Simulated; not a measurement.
**What other settings do to the phonons of HgSe (model cell, started as layered BN type)**

Which inputs matter for the phonons of HgSe (model cell, started as layered BN type), and which break the run?

Method: DFT PBE, scalar-relativistic, plane waves, PAW; PAW set soft_1.

This is a report of a sequence of runs, with most program output left out.

The structure was built from a prototype and need not be the compound's stable phase.

## (1) The structure

It takes space group P6_3/mmc (No. 194, hexagonal). Conventional cell: a = 4.584 Å, b = 4.584 Å, c = 6.682 Å, α = 90.00°, β = 90.00°, γ = 120.00°. Nearest to Hg lie 3 Se at 2.65 Å. Nearest to Se lie 3 Hg at 2.65 Å. Farther neighbours and most contacts between anions are not listed.

## (2) Zone-centre response

The cell comes from relaxations at this level that are not shown. The zone centre comes first: it holds the modes that light can see, as far as symmetry allows. No field response is asked, since the mesh shows no gap.

input.yaml reads:

```yaml
crystal:
  lattice:
    - [4.5841897123, 0.0, 0.0]
    - [-2.2920948562, 3.9700247466, 0.0]
    - [0.0, 0.0, 6.681726602]
  atoms:
    - { symbol: Hg, position: [0.3333333333, 0.6666666667, 0.25] }
    - { symbol: Hg, position: [0.6666666667, 0.3333333333, 0.75] }
    - { symbol: Se, position: [0.6666666667, 0.3333333333, 0.25] }
    - { symbol: Se, position: [0.3333333333, 0.6666666667, 0.75] }
kpoints:
  mp_grid: { grid: [12, 12, 6] }
hamiltonian:
  xc: pbe
  pseudopotentials: { kind: paw, paw: { folder: soft_1 } }
scf:
  occupations: { method: methfessel_paxton, width: 0.2 }
output:
  eigenvalues: true
phonons:
  method: dfpt
```

Run with:

```bash
$ dft run input.yaml --threads 4 --pin off --max-ram 10240MiB --backend cpu --events-out ev --progress --plain --runs-dir out
```

Elapsed: 94 s, on 4 threads of Arm Neoverse V2, shared host; peak memory 2.4 GiB.

This step gave:

| Property | Result |
| --- | --- |
| volume per atom | 30.40 Å³ |
| gap on the k-mesh | 0 eV |
| sum-rule residual before enforcement | 5.61e-5 eV/Å² |
| point group | 6/mmm |
| highest optical mode at the zone centre (no LO-TO term) | 137.7 cm⁻¹ |
| lowest optical zone-centre mode | -86.29 cm⁻¹ |

Patterns of degenerate modes are one choice out of their space. Modes at Γ, with each element's share of the kinetic energy (negative means imaginary):

```tsv
mode	frequency (cm⁻¹)	symmetry	Hg %	Se %
1	-86.3	A2u	28	72
2	-25.1	B1g	76	24
3	0.0	acoustic	72	28
4	0.0	acoustic	72	28
5	0.0	acoustic	72	28
6	29.5	E2g	75	25
7	29.5	E2g	75	25
8	41.6	B1g	24	76
9	135.9	E1u	28	72
10	135.9	E1u	28	72
11	137.7	E2g	25	75
12	137.7	E2g	25	75
```

Displacements in mode 1 (-86.3 cm⁻¹), the largest set to 1:
```
Hg1  0.00  0.00 -0.39
Hg2  0.00  0.00 -0.39
Se3  0.00  0.00  1.00
Se4  0.00  0.00  1.00
```

Displacements in mode 11 (137.7 cm⁻¹), the largest set to 1:
```
Hg1  0.00 -0.36  0.00
Hg2  0.00  0.36  0.00
Se3  0.00  1.00  0.00
Se4  0.00 -1.00  0.00
```

Before it was imposed, the acoustic sum rule was missed by 5.6e-5 eV/Å². Small misses are needed for a sound result but don't prove that mesh and cutoff are converged. The lowest optical mode is imaginary, 86.3i cm⁻¹, so the energy falls along it.

## (3) The dispersion

Stability and thermal properties need the whole zone. Linear response on a 3×3×2 q mesh gives force constants as far as a supercell of that size would.

input.yaml, as its differences from that of step 2:

```diff
@@ -21 +21,9 @@
   method: dfpt
+  qmesh: [3, 3, 2]
+  temperatures: { t_max: 1000, t_step: 50 }
+  qpath:
+    path:
+      - [[0.0, 0.0, 0.0], [0.5, 0.0, 0.0], [0.33333333, 0.33333333, 0.0], [0.0, 0.0, 0.0], [0.0, 0.0, 0.5], [0.5, 0.0, 0.5], [0.33333333, 0.33333333, 0.5], [0.0, 0.0, 0.5]]
+      - [[0.5, 0.0, 0.5], [0.5, 0.0, 0.0]]
+      - [[0.33333333, 0.33333333, 0.5], [0.33333333, 0.33333333, 0.0]]
+    npoints: 10
```

Elapsed: 12 min, on 4 threads; peak memory 3.4 GiB.

This step gave:

- sum-rule residual before enforcement: 5.63e-5 eV/Å²
- lowest frequency on the path: -86.29 cm⁻¹
- highest frequency on the path or at a solved wavevector: 194.3 cm⁻¹
- lowest mode on the q mesh (acoustic modes at Γ apart): -86.29 cm⁻¹

Frequencies (cm⁻¹) solved at each irreducible wavevector; negative means imaginary. Frequencies by wavevector, by row:

```tsv
q in reciprocal lattice units	star	mode 1	mode 2	mode 3	mode 4	mode 10	mode 11	mode 12
0 0 0	1	-86.3	-25.1	0	0	135.9	137.7	137.7
0 0 -0.5	1	-2.8	-2.8	21.7	21.7	136.7	136.7	136.7
0 0.3333 0	6	-73.8	-19.7	12	25.2	167.7	170.2	172.6
0 0.3333 -0.5	6	-40.8	-40.8	17.2	17.2	166.1	169.9	169.9
0.3333 0.3333 0	2	-51.6	-51.6	9.8	28.6	161	182.7	194.3
0.3333 0.3333 -0.5	2	-51.9	-51.9	17.9	17.9	160.5	189.3	189.3
```

Symmetry leaves 6 wavevectors to solve. The lowest mode among them, the acoustic zeros apart, lies at Γ and is imaginary, 86.3i cm⁻¹, so the energy falls along it.

## (4) Test: field response on

The change under test: field response on. The response to a static field needs a gap. Against the base run the input also has no q mesh and a cap on SCF iterations.

input.yaml, the sections that differ from step 3:

```yaml
scf:
  occupations: { method: methfessel_paxton, width: 0.2 }
  max_iter: 50
phonons:
  method: dfpt
  dielectric: true
  rigid_motions: translations
# crystal, kpoints, hamiltonian, output: as in step 3
```

The job ended after 19 s (4 threads; peak memory 1 GiB).

The run ended with an error after its SCF cycle had converged; no result of it is taken.

The fault put into the input: a field response asked of a metal.

## (5) Test: SCF threshold 1e-07 eV

The change under test: SCF threshold 1e-07 eV. Left out, the threshold of a response run is 1e-10 eV or tighter, since second derivatives need a tighter ground state than energies do; the typed value is looser. Against the base run the input also has a 2×2×2 q mesh.

input.yaml, the sections that differ from step 4:

```yaml
scf:
  occupations: { method: methfessel_paxton, width: 0.2 }
  convergence: { dr2_threshold: 1.0e-07 }
phonons:
  method: dfpt
  qmesh: [2, 2, 2]
  temperatures: { t_max: 1000, t_step: 50 }
  qpath:
    path:
      - [[0.0, 0.0, 0.0], [0.5, 0.0, 0.0], [0.33333333, 0.33333333, 0.0], [0.0, 0.0, 0.0], [0.0, 0.0, 0.5], [0.5, 0.0, 0.5], [0.33333333, 0.33333333, 0.5], [0.0, 0.0, 0.5]]
      - [[0.5, 0.0, 0.5], [0.5, 0.0, 0.0]]
      - [[0.33333333, 0.33333333, 0.5], [0.33333333, 0.33333333, 0.0]]
    npoints: 10
# crystal, kpoints, hamiltonian, output: as in step 4
```

Wall time 7.4 min (4 threads); peak memory 2.2 GiB.

The run was cut off at the time limit after its SCF cycle had converged; no result of it is taken.

The program's message: “Warning:”

## (6) Test: a typed displacement of 0.002 Å

The change under test: a typed displacement of 0.002 Å. A short step drowns in force noise and a long one picks up anharmonic terms. Against the base run the input also has finite displacements, to which this key belongs, in place of linear response, in the unit cell.

input.yaml, the sections that differ from step 5:

```yaml
scf:
  occupations: { method: methfessel_paxton, width: 0.2 }
phonons:
  method: fd
  supercell: [1, 1, 1]
  amplitude: 0.002
# crystal, kpoints, hamiltonian, output: as in step 5
```

Wall time 88 s (4 threads); peak memory 1.2 GiB; 5.8 min of CPU time.

This step gave:

* sum-rule residual before enforcement: 4.33e-5 eV/Å²

Patterns of degenerate modes are one choice out of their space. Modes at Γ, with each element's share of the kinetic energy (negative means imaginary):

(Unchanged from step 2.)

With finite displacements and a typed displacement of 0.002 Å in place of linear response, the modes at Γ move by less than 0.1 cm⁻¹.

## (7) Outcome

```
highest optical mode at the zone centre (no LO-TO term), base                            : 138 cm⁻¹
lowest optical zone-centre mode, base                                                    : -86.3 cm⁻¹
highest optical mode at the zone centre (no LO-TO term), a typed displacement of 0.002 Å : 138 cm⁻¹
lowest optical zone-centre mode, a typed displacement of 0.002 Å                         : -86.3 cm⁻¹
```

In words: With field response on the run ended with an error: a field response asked of a metal. With SCF threshold 1e-07 eV the run was stopped at its time limit after 444 s, which says nothing on the setting. With finite displacements and a typed displacement of 0.002 Å in place of linear response, the modes at Γ move by less than 0.1 cm⁻¹. The base run itself has imaginary modes: it ran to its end, but the structure is not a minimum. With no gap, or one that is small against the smearing, the frequencies hang on the k mesh and the smearing, most of all near Kohn anomalies. A semilocal functional can close a gap that the real compound would have, so the metallic treatment may be an artefact of the level. Spin-orbit coupling is left out, which can matter for the heavy elements here. The starting cell was built on a prototype and not taken from a measurement, so the phase need not exist. These are harmonic frequencies at zero temperature: anharmonic shifts, linewidths and thermal expansion are left out.

[Logs are printed without paths, hosts, clocks, repeated set-up lines and the standing remarks that a program may print on its own settings, such as how far it seeks lower states.]

[Hosts, paths, dates, database ids (printed as entryN), source tags and the programs' standing remarks are cut or masked in the printed files.]
